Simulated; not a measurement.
# I(V) of Cr(100) / 4 layers LiH / Cr(100)

Aim: the current through Cr(100) / 4 layers LiH / Cr(100) against voltage, with the density solved under bias.

Program: an electronic-structure code. Level of theory: plane-wave DFT, PBE+D3(BJ), PAW files; relaxation of a short slab with its lowest layers held; PAW set soft_1, in the first sound run; inputs show where later runs differ. Results are calculated unless marked as measured.

## Step 1: The starting structure

The cell holds 16 atoms: 8 Cr, 4 H and 4 Li. Cell: a = 2.884 Å, b = 2.884 Å, c = 33.381 Å, α = 90.0°, β = 90.0°, γ = 90.0°. It derives from LiH and Cr. Vacuum lies along c.

Structure file:

```cif
data_structure
_symmetry_space_group_name_H-M 'P 1'
_symmetry_Int_Tables_number 1
_cell_length_a 2.8839
_cell_length_b 2.8839
_cell_length_c 33.3806
_cell_angle_alpha 90.000
_cell_angle_beta 90.000
_cell_angle_gamma 90.000
_cell_volume 277.62
loop_
_atom_site_label
_atom_site_type_symbol
_atom_site_fract_x
_atom_site_fract_y
_atom_site_fract_z
_atom_site_occupancy
Cr1 Cr 0.50000 0.50000 0.17975 1
Cr2 Cr 0.00000 0.00000 0.22294 1
Cr3 Cr 0.50000 0.50000 0.26614 1
Cr4 Cr 0.00000 0.00000 0.30934 1
H5 H 0.00000 0.00000 0.36322 1
Li6 Li 0.50000 0.50000 0.36322 1
H7 H 0.50000 0.50000 0.42445 1
Li8 Li 0.00000 0.00000 0.42445 1
H9 H 0.00000 0.00000 0.48568 1
Li10 Li 0.50000 0.50000 0.48568 1
H11 H 0.50000 0.50000 0.54690 1
Li12 Li 0.00000 0.00000 0.54690 1
Cr13 Cr 0.50000 0.50000 0.60079 1
Cr14 Cr 0.00000 0.00000 0.64399 1
Cr15 Cr 0.50000 0.50000 0.68718 1
Cr16 Cr 0.00000 0.00000 0.73038 1
```

## Step 2: Relaxation of a short slab

The distances at the junction aren't known in advance. A short slab of four layers a side finds them cheaply; its lowest layers are held. D3(BJ) dispersion is added in case the barrier binds weakly; it also acts between the metal's atoms, where it tends to overbind.

Contents of input.yaml:

```yaml
crystal:
  lattice:
    - [2.8839, 0.0, 0.0]
    - [0.0, 2.8839, 0.0]
    - [0.0, 0.0, 33.3805625356]
  atoms:
    - { symbol: Cr, position: [0.5, 0.5, 0.1797453232] }
    - { symbol: Cr, position: [0.0, 0.0, 0.2229426179] }
    - { symbol: Cr, position: [0.5, 0.5, 0.2661399127] }
    - { symbol: Cr, position: [0.0, 0.0, 0.3093372075] }
    - { symbol: H, position: [0.0, 0.0, 0.3632238168] }
    - { symbol: Li, position: [0.5, 0.5, 0.3632238168] }
    - { symbol: H, position: [0.5, 0.5, 0.4244503851] }
    - { symbol: Li, position: [0.0, 0.0, 0.4244503851] }
    - { symbol: H, position: [0.0, 0.0, 0.4856769534] }
    - { symbol: Li, position: [0.5, 0.5, 0.4856769534] }
    - { symbol: H, position: [0.5, 0.5, 0.5469035216] }
    - { symbol: Li, position: [0.0, 0.0, 0.5469035216] }
    - { symbol: Cr, position: [0.5, 0.5, 0.6007901309] }
    - { symbol: Cr, position: [0.0, 0.0, 0.6439874257] }
    - { symbol: Cr, position: [0.5, 0.5, 0.6871847205] }
    - { symbol: Cr, position: [0.0, 0.0, 0.7303820153] }
kpoints:
  mp_grid: { grid: [9, 9, 1] }
hamiltonian:
  xc: pbe
  dispersion: d3bj
  pseudopotentials: { kind: paw, paw: { folder: soft_1 } }
scf:
  occupations: { method: fermi_dirac, width: 0.1 }
relax:
  f_tol: 0.03
  max_steps: 80
  constraints: [{ sites: [0, 1] }]
output:
  write_potential: true
  write_density: true
  volumetric_format: npy
```

Command:

```sh
dft run input.yaml --threads 4 --pin off --max-ram 15360MiB --backend cpu --events-out ev --progress --plain --runs-dir out
```

Numbers of over 12 decimals in the logs are rounded to 6 here.

The program printed:

```text
Warning: crystal.symmetry: narrowed to the stabiliser of the relax constraints — unitary ops 16 → 8; lowered at sites 0, 1, 14, 15 (the operations that carried what is held of a site onto what its image site leaves free; the constrained walk keeps no symmetry that its constraints do not admit)
Engine: dft, x86_64-unknown-linux-gnu
Pseudopotentials: kind: paw
Pseudopotential: Cr, paw, valence charge 14, recommended cutoff 420 eV (normal), soft_1/Cr.paw
Pseudopotential: H, paw, valence charge 1, recommended cutoff 420 eV (normal), soft_1/H.paw
Pseudopotential: Li, paw, valence charge 3, recommended cutoff 420 eV (normal), soft_1/Li.paw
Functional definition: PBE
  parameter kappa = 0.804
  parameter beta = 0.066725
  exchange = pbe_x(kappa = kappa, mu = beta*pi^2/3)
  correlation = pbe_c(beta = beta)
Crystal: 16 atoms, lattice volume = 277.622 Å³
Basis set: ecut = 420 eV, 5411 PW (Γ), exchange–correlation on 40×40×450 points (8 copies of the dense FFT grid, shifted against one another)
Bands: 80, of which v1, the nominal top of the filled ones, is band 64 counted from 1 (63 counted from 0)
Symmetry: 8 space group operations
k-points: 15 of 81
Non-local potential: Cr, projectors of the file, l = 0: 3, l = 1: 2, l = 2: 3, l = 3: 1
Non-local potential: H, projectors of the file, l = 0: 2, l = 1: 1
Non-local potential: Li, projectors of the file, l = 0: 3, l = 1: 2, l = 2: 1
PAW form: soft (Blöchl's): semilocal exchange-correlation on the pseudo side does not see the compensation charge
PAW one-centre angular grid: Cr, 590 points (default); XC on 64 Gauss nodes
PAW one-centre angular grid: H, 110 points (default); XC on 64 Gauss nodes
PAW one-centre angular grid: Li, 110 points (default); XC on 96 Gauss nodes
Initial density: superposition of atomic densities (neutral atoms: chi_scale 0, normalization atom)
Initial wavefunctions: pseudopotential atomic-orbital guess
Functional: x = pbe(κ = 0.804, μ = 0.219515), c = pbe(β = 0.066725)
SCF iter   1: F=—  HF=-27926.492519 eV  |F-HF|=—  |Δ(HF+E_count)|=         —  Δρ=1.87e-1  dr2=5.28e2  ethr=3.10e-3  ⟨swp⟩=10.9  Hψ=6061  notcnv=0
preconditioner: auto → LDOS  [metal: Δε(μ)=0.026 eV  Ē_g=4.710 eV  σ=0.100 eV  W_gap=0.06  n_scr=68 (ndim 8)  ℏωp=16.7 eV  f_vac=0.347  D(μ)=8.20/eV (n_scr^D=60)  β→1.0]
SCF iter   2: F=—  HF=-27979.874881 eV  |F-HF|=—  |Δ(HF+E_count)|=    5.34e1  Δρ=4.19e-1  dr2=1.96e3  ethr=3.10e-3  ⟨swp⟩=12.3  Hψ=7886  notcnv=0  defer=10  recentre
SCF iter   3: F=—  HF=-27919.086655 eV  |F-HF|=—  |Δ(HF+E_count)|=    6.08e1  Δρ=1.10e-1  dr2=4.41e2  ethr=3.10e-3  ⟨swp⟩=9.8  Hψ=5587  notcnv=0  defer=3
SCF iter   4: F=—  HF=-27906.132456 eV  |F-HF|=—  |Δ(HF+E_count)|=    1.30e1  Δρ=5.20e-2  dr2=9.42e0  ethr=3.10e-3  ⟨swp⟩=6.1  Hψ=3430  notcnv=0  defer=5
SCF iter   5: F=—  HF=-27905.536516 eV  |F-HF|=—  |Δ(HF+E_count)|=   5.96e-1  Δρ=1.71e-2  dr2=6.67e0  ethr=3.10e-3  ⟨swp⟩=2.7  Hψ=1602  notcnv=0
SCF iter   6: F=—  HF=-27905.542629 eV  |F-HF|=—  |Δ(HF+E_count)|=   6.11e-3  Δρ=1.90e-2  dr2=5.51e0  ethr=3.10e-3  ⟨swp⟩=3.4  Hψ=1889  notcnv=0  defer=1
SCF iter   7: F=—  HF=-27905.455562 eV  |F-HF|=—  |Δ(HF+E_count)|=   8.71e-2  Δρ=5.51e-3  dr2=4.30e-1  ethr=3.10e-3  ⟨swp⟩=2.1  Hψ=1483  notcnv=0
SCF iter   8: F=—  HF=-27905.427272 eV  |F-HF|=—  |Δ(HF+E_count)|=   2.83e-2  Δρ=3.15e-3  dr2=3.41e-1  ethr=3.36e-4  ⟨swp⟩=2.3  Hψ=1525  notcnv=0
SCF iter   9: F=—  HF=-27905.400245 eV  |F-HF|=—  |Δ(HF+E_count)|=   2.70e-2  Δρ=2.28e-3  dr2=1.61e-1  ethr=2.67e-4  ⟨swp⟩=2.3  Hψ=1557  notcnv=0
SCF iter  10: F=—  HF=-27905.386782 eV  |F-HF|=—  |Δ(HF+E_count)|=   1.35e-2  Δρ=1.59e-3  dr2=1.07e-1  ethr=1.26e-4  ⟨swp⟩=2.6  Hψ=1549  notcnv=0
SCF iter  11: F=—  HF=-27905.377693 eV  |F-HF|=—  |Δ(HF+E_count)|=   9.09e-3  Δρ=8.15e-4  dr2=2.81e-2  ethr=8.36e-5  ⟨swp⟩=2.7  Hψ=1601  notcnv=0
SCF iter  12: F=—  HF=-27905.374042 eV  |F-HF|=—  |Δ(HF+E_count)|=   3.65e-3  Δρ=2.96e-4  dr2=4.48e-4  ethr=2.20e-5  ⟨swp⟩=2.6  Hψ=1848  notcnv=0  defer=1
SCF iter  13: F=—  HF=-27905.374071 eV  |F-HF|=—  |Δ(HF+E_count)|=   2.95e-5  Δρ=1.59e-4  dr2=1.11e-4  ethr=3.50e-7  ⟨swp⟩=2.9  Hψ=1930  notcnv=0
SCF iter  14: F=-27905.374055 eV  HF=-27905.374067 eV  |F-HF|=1.17e-5  |Δ(HF+E_count)|=   4.34e-6  Δρ=6.67e-5  dr2=1.59e-5  ethr=1.76e-8  ⟨swp⟩=13.2  Hψ=10749  notcnv=0
SCF 1 converged in 14 iterations: F = -27905.374055 eV  dr2 = 1.59e-5
  greatest PAW one-centre occupation: 1.000 electrons in one spin orbital (limit 2), on the Cr atom at site 14 (counted from 0), in its partial waves of l = 0
relax step   1: F+E_penalty+E_count = -27905.37405531 eV  Δ(F+E_penalty+E_count) = +0.000e0 eV  max|allowed force component| = 1.566e0 eV/Å  Δτ_max = 0.0000 Å  (14 SCF iters, dr2 threshold 2.25e-5 eV, accepted)
Initial density: handed on by an earlier stage of this run
Initial wavefunctions: those handed on with the density
SCF iter   1: F=—  HF=-27906.083434 eV  |F-HF|=—  |Δ(HF+E_count)|=         —  Δρ=4.02e-2  dr2=1.86e1  ethr=3.10e-3  ⟨swp⟩=6.4  Hψ=3121  notcnv=0
preconditioner: auto → LDOS  [metal: Δε(μ)=0.019 eV  Ē_g=3.476 eV  σ=0.100 eV  W_gap=0.05  n_scr=68 (ndim 8)  ℏωp=16.7 eV  f_vac=0.358  D(μ)=15.41/eV (n_scr^D=160)  β→1.0]
SCF iter   2: F=—  HF=-27905.846350 eV  |F-HF|=—  |Δ(HF+E_count)|=   2.37e-1  Δρ=1.81e-2  dr2=1.26e0  ethr=3.10e-3  ⟨swp⟩=2.0  Hψ=1605  notcnv=0
SCF iter   3: F=—  HF=-27905.802994 eV  |F-HF|=—  |Δ(HF+E_count)|=   4.34e-2  Δρ=1.08e-2  dr2=5.23e-1  ethr=9.81e-4  ⟨swp⟩=2.3  Hψ=1700  notcnv=0
SCF iter   4: F=—  HF=-27905.786148 eV  |F-HF|=—  |Δ(HF+E_count)|=   1.68e-2  Δρ=1.42e-3  dr2=7.84e-3  ethr=4.09e-4  ⟨swp⟩=2.0  Hψ=1420  notcnv=0
SCF iter   5: F=—  HF=-27905.785553 eV  |F-HF|=—  |Δ(HF+E_count)|=   5.95e-4  Δρ=6.06e-4  dr2=4.28e-3  ethr=6.13e-6  ⟨swp⟩=2.3  Hψ=1639  notcnv=0
SCF iter   6: F=—  HF=-27905.785617 eV  |F-HF|=—  |Δ(HF+E_count)|=   6.37e-5  Δρ=3.15e-4  dr2=4.25e-4  ethr=3.34e-6  ⟨swp⟩=1.6  Hψ=1211  notcnv=0
SCF iter   7: F=—  HF=-27905.785642 eV  |F-HF|=—  |Δ(HF+E_count)|=   2.52e-5  Δρ=1.08e-4  dr2=5.08e-5  ethr=7.81e-8  ⟨swp⟩=11.5  Hψ=10445  notcnv=0
SCF iter   8: F=-27905.785612 eV  HF=-27905.785650 eV  |F-HF|=3.85e-5  |Δ(HF+E_count)|=   7.88e-6  Δρ=7.99e-5  dr2=4.28e-5  ethr=3.97e-8  ⟨swp⟩=12.0  Hψ=10272  notcnv=0
SCF 2 converged in 8 iterations: F = -27905.785612 eV  dr2 = 4.28e-5
relax step   2: F+E_penalty+E_count = -27905.78561155 eV  Δ(F+E_penalty+E_count) = -4.116e-1 eV  max|allowed force component| = 1.317e0 eV/Å  Δτ_max = 0.1919 Å  (8 SCF iters, dr2 threshold 1.00e-4 eV, accepted)
SCF iter   1: F=—  HF=-27906.341612 eV  |F-HF|=—  |Δ(HF+E_count)|=         —  Δρ=4.10e-2  dr2=1.85e1  ethr=3.10e-3  ⟨swp⟩=4.7  Hψ=2840  notcnv=0
[...]
SCF 3 converged in 8 iterations: F = -27906.053107 eV  dr2 = 3.12e-5
  greatest PAW one-centre occupation: 1.000 electrons in one spin orbital (limit 2), on the Cr atom at site 2 (counted from 0), in its partial waves of l = 0
relax step   3: F+E_penalty+E_count = -27906.05310701 eV  Δ(F+E_penalty+E_count) = -2.675e-1 eV  max|allowed force component| = 4.996e-1 eV/Å  Δτ_max = 0.1942 Å  (8 SCF iters, dr2 threshold 1.00e-4 eV, accepted)
[...]
relax step   4: F+E_penalty+E_count = -27906.12333139 eV  Δ(F+E_penalty+E_count) = -7.022e-2 eV  max|allowed force component| = 2.119e-1 eV/Å  Δτ_max = 0.2000 Å  (9 SCF iters, dr2 threshold 3.59e-5 eV, accepted)
[...]
relax step   5: F+E_penalty+E_count = -27906.15524204 eV  Δ(F+E_penalty+E_count) = -3.191e-2 eV  max|allowed force component| = 2.583e-1 eV/Å  Δτ_max = 0.1903 Å  (11 SCF iters, dr2 threshold 6.46e-6 eV, accepted)
[...]
relax step   6: F+E_penalty+E_count = -27906.19991072 eV  Δ(F+E_penalty+E_count) = -4.467e-2 eV  max|allowed force component| = 8.167e-2 eV/Å  Δτ_max = 0.1903 Å  (9 SCF iters, dr2 threshold 1.20e-5 eV, accepted)
[...]
relax step   7: F+E_penalty+E_count = -27906.21573462 eV  Δ(F+E_penalty+E_count) = -1.582e-2 eV  max|allowed force component| = 4.181e-2 eV/Å  Δτ_max = 0.1952 Å  (13 SCF iters, accepted)
iter 1 solved again at ethr=1.12e-3 eV; its pass at ethr=3.10e-3 eV (dr2=1.44e0 eV) is discarded
SCF iter   1: F=—  HF=-27906.232942 eV  |F-HF|=—  |Δ(HF+E_count)|=         —  Δρ=9.11e-3  dr2=1.44e0  ethr=1.12e-3  ⟨swp⟩=1.1  Hψ=3332  notcnv=0
preconditioner: auto → LDOS  [metal: Δε(μ)=0.008 eV  Ē_g=3.628 eV  σ=0.100 eV  W_gap=0.02  n_scr=68 (ndim 8)  ℏωp=16.7 eV  f_vac=0.387  D(μ)=14.25/eV (n_scr^D=124)  β→1.0]
SCF iter   2: F=—  HF=-27906.220640 eV  |F-HF|=—  |Δ(HF+E_count)|=   1.23e-2  Δρ=5.18e-3  dr2=9.79e-2  ethr=1.12e-3  ⟨swp⟩=2.0  Hψ=1378  notcnv=0
SCF iter   3: F=—  HF=-27906.217757 eV  |F-HF|=—  |Δ(HF+E_count)|=   2.88e-3  Δρ=3.50e-3  dr2=5.42e-2  ethr=7.65e-5  ⟨swp⟩=2.0  Hψ=1683  notcnv=0
SCF iter   4: F=—  HF=-27906.216198 eV  |F-HF|=—  |Δ(HF+E_count)|=   1.56e-3  Δρ=4.90e-4  dr2=8.88e-4  ethr=4.23e-5  ⟨swp⟩=1.5  Hψ=1230  notcnv=0
SCF iter   5: F=—  HF=-27906.216071 eV  |F-HF|=—  |Δ(HF+E_count)|=   1.26e-4  Δρ=1.25e-4  dr2=1.64e-4  ethr=6.94e-7  ⟨swp⟩=2.0  Hψ=1590  notcnv=0
SCF iter   6: F=—  HF=-27906.216073 eV  |F-HF|=—  |Δ(HF+E_count)|=   1.84e-6  Δρ=6.12e-5  dr2=1.69e-5  ethr=1.28e-7  ⟨swp⟩=1.8  Hψ=1419  notcnv=0
SCF iter   7: F=—  HF=-27906.216116 eV  |F-HF|=—  |Δ(HF+E_count)|=   4.32e-5  Δρ=3.00e-5  dr2=5.23e-6  ethr=1.32e-8  ⟨swp⟩=2.1  Hψ=2062  notcnv=0
SCF iter   8: F=—  HF=-27906.216117 eV  |F-HF|=—  |Δ(HF+E_count)|=   4.20e-7  Δρ=1.39e-5  dr2=1.06e-6  ethr=4.09e-9  ⟨swp⟩=2.0  Hψ=1537  notcnv=0
SCF iter   9: F=-27906.216117 eV  HF=-27906.216117 eV  |F-HF|=1.55e-8  |Δ(HF+E_count)|=   7.61e-9  Δρ=4.14e-6  dr2=9.31e-8  ethr=7.81e-11  ⟨swp⟩=9.1  Hψ=8398  notcnv=0
SCF 8 converged in 9 iterations: F = -27906.216117 eV  dr2 = 9.31e-8
relax step   8: F+E_penalty+E_count = -27906.21611676 eV  Δ(F+E_penalty+E_count) = -3.821e-4 eV  max|allowed force component| = 2.553e-2 eV/Å  Δτ_max = 0.0344 Å  (9 SCF iters, accepted)
NSCF: frozen V_eff on 15 k-points
the band table was solved once a step of the walk had ended and its energy, with any forces and stress, was formed, with the checks that follow a solve (5424 applications of the Hamiltonian). They found nothing against the state; the energy, forces and stress were not computed again (output.eigenvalues in the input reference)
WARN: The output density's exchange-correlation potential varies sharply where the density is thin. Do not read a vacuum level from v_tot or v_xc, or from such a field of the output density. On a cell that repeats whose density bears no net charge and no dipole along the vacuum's axis use v_es (v_loc + v_h of the components); under efield.dipole_correction with no amplitude use v_es + v_field, which holds any externa [...]
SCF converged after 9 iterations
Free energy (F): -27906.216117 eV
Harris-Foulkes:  -27906.216117 eV  (|F-HF|=1.55e-8)
Internal energy: -27905.752828 eV  (E = F + TS)
E sigma→0 (E₀):  -27905.984472 eV
Entropy (-TS):   -0.463289 eV (-28.956 meV/atom)
Fermi energy:    5.348069 eV
--- Per-component energies (eV) ---
  E_band       = -3007.578112
  E_kinetic    = 2547.416664
  E_local      = -150878.884885  (includes V_loc(G=0)·N_el)
  E_nonlocal   = 268.363995
  E_hartree    = 74285.113561
  E_xc         = -998.282574
  E_vxc        = -1271.870739  (∫ρ·V_xc dr)
  E_paw        = -9853.993042  (= ΣΔE_a)
  E_vpaw       = -2242.834904  (= ΣTr[D̂ρ^β])
  E_aug_tail   = 0.003108  (compensation charges beyond the density's cutoff)
  E_ewald      = 56728.906952
  E_disp       = -4.396607  (pairwise vdW)
  E_smearing   = -0.463289  (= −TS)
  E_closure    = 0.000000  (closes the sum)
  Σ components = -27906.216117   (vs F -27906.216117, Δ=0.00e0)
--- Forces (eV/Å), atoms counted from 1 ---
  atom   1  Cr     0.00000000     0.00000000     1.82556265
  atom   2  Cr     0.00000000     0.00000000    -1.80526519
  atom   3  Cr     0.00000000     0.00000000     0.00109827
  atom   4  Cr     0.00000000     0.00000000    -0.02553498
  atom   5  H     -0.00000000     0.00000000     0.00254780
  atom   6  Li     0.00000000     0.00000000    -0.00166108
  atom   7  H     -0.00000000     0.00000000    -0.00296614
  atom   8  Li     0.00000000     0.00000000    -0.00064599
  atom   9  H      0.00000000     0.00000000     0.00604204
  atom  10  Li     0.00000000     0.00000000    -0.00046680
  atom  11  H     -0.00000000     0.00000000     0.00130512
  atom  12  Li    -0.00000000     0.00000000    -0.00465880
  atom  13  Cr     0.00000000     0.00000000    -0.01994264
  atom  14  Cr    -0.00000000     0.00000000    -0.01236334
  atom  15  Cr     0.00000000     0.00000000     0.02371233
  atom  16  Cr     0.00000000     0.00000000     0.01311445
  max |Σ_I F_I| component: 1.22e-4 eV/Å
--- Band table (eV; the first three rows and the last of 15) ---
  k-point 0: bands = [... 60 lower, 5.1805, 5.1902, 5.1902, 5.2439, 5.2439, 5.2479, 5.7370, 5.7626, ... 12 higher]
  k-point 1: bands = [... 60 lower, 5.1467, 5.2285, 5.2804, 5.3261, 5.4096, 5.4490, 5.5111, 5.7068, ... 12 higher]
  k-point 2: bands = [... 60 lower, 4.8819, 5.1742, 5.1778, 5.2468, 5.3210, 5.4241, 5.8496, 6.0843, ... 12 higher]
  k-point 14: bands = [... 60 lower, 5.4163, 5.4711, 5.6333, 5.6819, 6.1908, 6.3930, 6.3971, 6.5110, ... 12 higher]
--- Relaxed structure (8 steps of the walk, 8 accepted, 0 SCFs on fresh bases) ---
  F+E_penalty+E_count = -27906.21611676 eV   max|allowed force component| = 2.553e-2 eV/Å
  atoms:
    - { symbol: Cr, position: [0.5, 0.5, 0.179745] }
    - { symbol: Cr, position: [0.0, 0.0, 0.222943] }
    - { symbol: Cr, position: [0.5, 0.5, 0.267231] }
    - { symbol: Cr, position: [0, 0.0, 0.303505] }
    - { symbol: H, position: [0, 0.0, 0.356609] }
    - { symbol: Li, position: [0.5, 0.5, 0.356433] }
    - { symbol: H, position: [0.5, 0.5, 0.413125] }
    - { symbol: Li, position: [0, 0.0, 0.413403] }
    - { symbol: H, position: [0, 0.0, 0.470272] }
    - { symbol: Li, position: [0.5, 0.5, 0.470091] }
    - { symbol: H, position: [0.5, 0.5, 0.526853] }
    - { symbol: Li, position: [0, 0.0, 0.526931] }
    - { symbol: Cr, position: [0.5, 0.5, 0.580048] }
    - { symbol: Cr, position: [0, 0.0, 0.613632] }
    - { symbol: Cr, position: [0.5, 0.5, 0.661863] }
    - { symbol: Cr, position: [0, 0.0, 0.695526] }
```

Run time: 81 s. Hardware: 4 threads of Intel Xeon Platinum 8259CL at 2.50GHz (Skylake/Cascade Lake), shared host; peak memory 0.94 GiB; 5.2 min of CPU time.

This run has no spin polarisation, although Cr can carry a moment.

Step by step:

```
step  energy less that of the first step (eV)  largest force component (eV/Å)
   1                                   0.0000                          1.5658
   2                                  -0.4116                          1.3173
   3                                  -0.6791                          0.4996
   4                                  -0.7493                          0.2119
   5                                  -0.7812                          0.2583
   6                                  -0.8259                          0.0817
   7                                  -0.8417                          0.0418
   8                                  -0.8421                          0.0255
```

The atoms that moved most (Å):

```
atom     dx     dy      dz  length
Cr16  0.000  0.000  -1.164   1.164
Cr14  0.000  0.000  -1.013   1.013
Cr15  0.000  0.000  -0.845   0.845
Cr13  0.000  0.000  -0.692   0.692
 H11  0.000  0.000  -0.669   0.669
Li12  0.000  0.000  -0.667   0.667
Li10  0.000  0.000  -0.520   0.520
  H9  0.000  0.000  -0.514   0.514
```

The relaxed structure:

```cif
data_structure
_symmetry_space_group_name_H-M 'P 1'
_symmetry_Int_Tables_number 1
_cell_length_a 2.8839
_cell_length_b 2.8839
_cell_length_c 33.3806
_cell_angle_alpha 90.000
_cell_angle_beta 90.000
_cell_angle_gamma 90.000
_cell_volume 277.62
loop_
_atom_site_label
_atom_site_type_symbol
_atom_site_fract_x
_atom_site_fract_y
_atom_site_fract_z
_atom_site_occupancy
Cr1 Cr 0.50000 0.50000 0.17975 1
Cr2 Cr 0.00000 0.00000 0.22294 1
Cr3 Cr 0.50000 0.50000 0.26723 1
Cr4 Cr 0.00000 0.00000 0.30350 1
H5 H 0.00000 0.00000 0.35661 1
Li6 Li 0.50000 0.50000 0.35643 1
H7 H 0.50000 0.50000 0.41312 1
Li8 Li 0.00000 0.00000 0.41340 1
H9 H 0.00000 0.00000 0.47027 1
Li10 Li 0.50000 0.50000 0.47009 1
H11 H 0.50000 0.50000 0.52685 1
Li12 Li 0.00000 0.00000 0.52693 1
Cr13 Cr 0.50000 0.50000 0.58005 1
Cr14 Cr 0.00000 0.00000 0.61363 1
Cr15 Cr 0.50000 0.50000 0.66186 1
Cr16 Cr 0.00000 0.00000 0.69553 1
```

Numbers from this step:

```yaml
free_energy: -27906.2161 eV
energy_at_zero_smearing: -27905.9845 eV
fermi_energy: 5.348 eV
```

One spacing between layers goes from 1.44 Å at the start to 1.12 Å. The largest force component on a free atom ends at 0.026 eV/Å, under the tolerance of 0.03, after 8 steps.

(Continued in part 2 of 2.)

[Logs are printed without paths, hosts, clocks, repeated set-up lines and the standing remarks that a program may print on its own settings, such as how far it seeks lower states.]

[Hosts, paths, dates, database ids (printed as entryN), source tags and the programs' standing remarks are cut or masked in the printed files.]
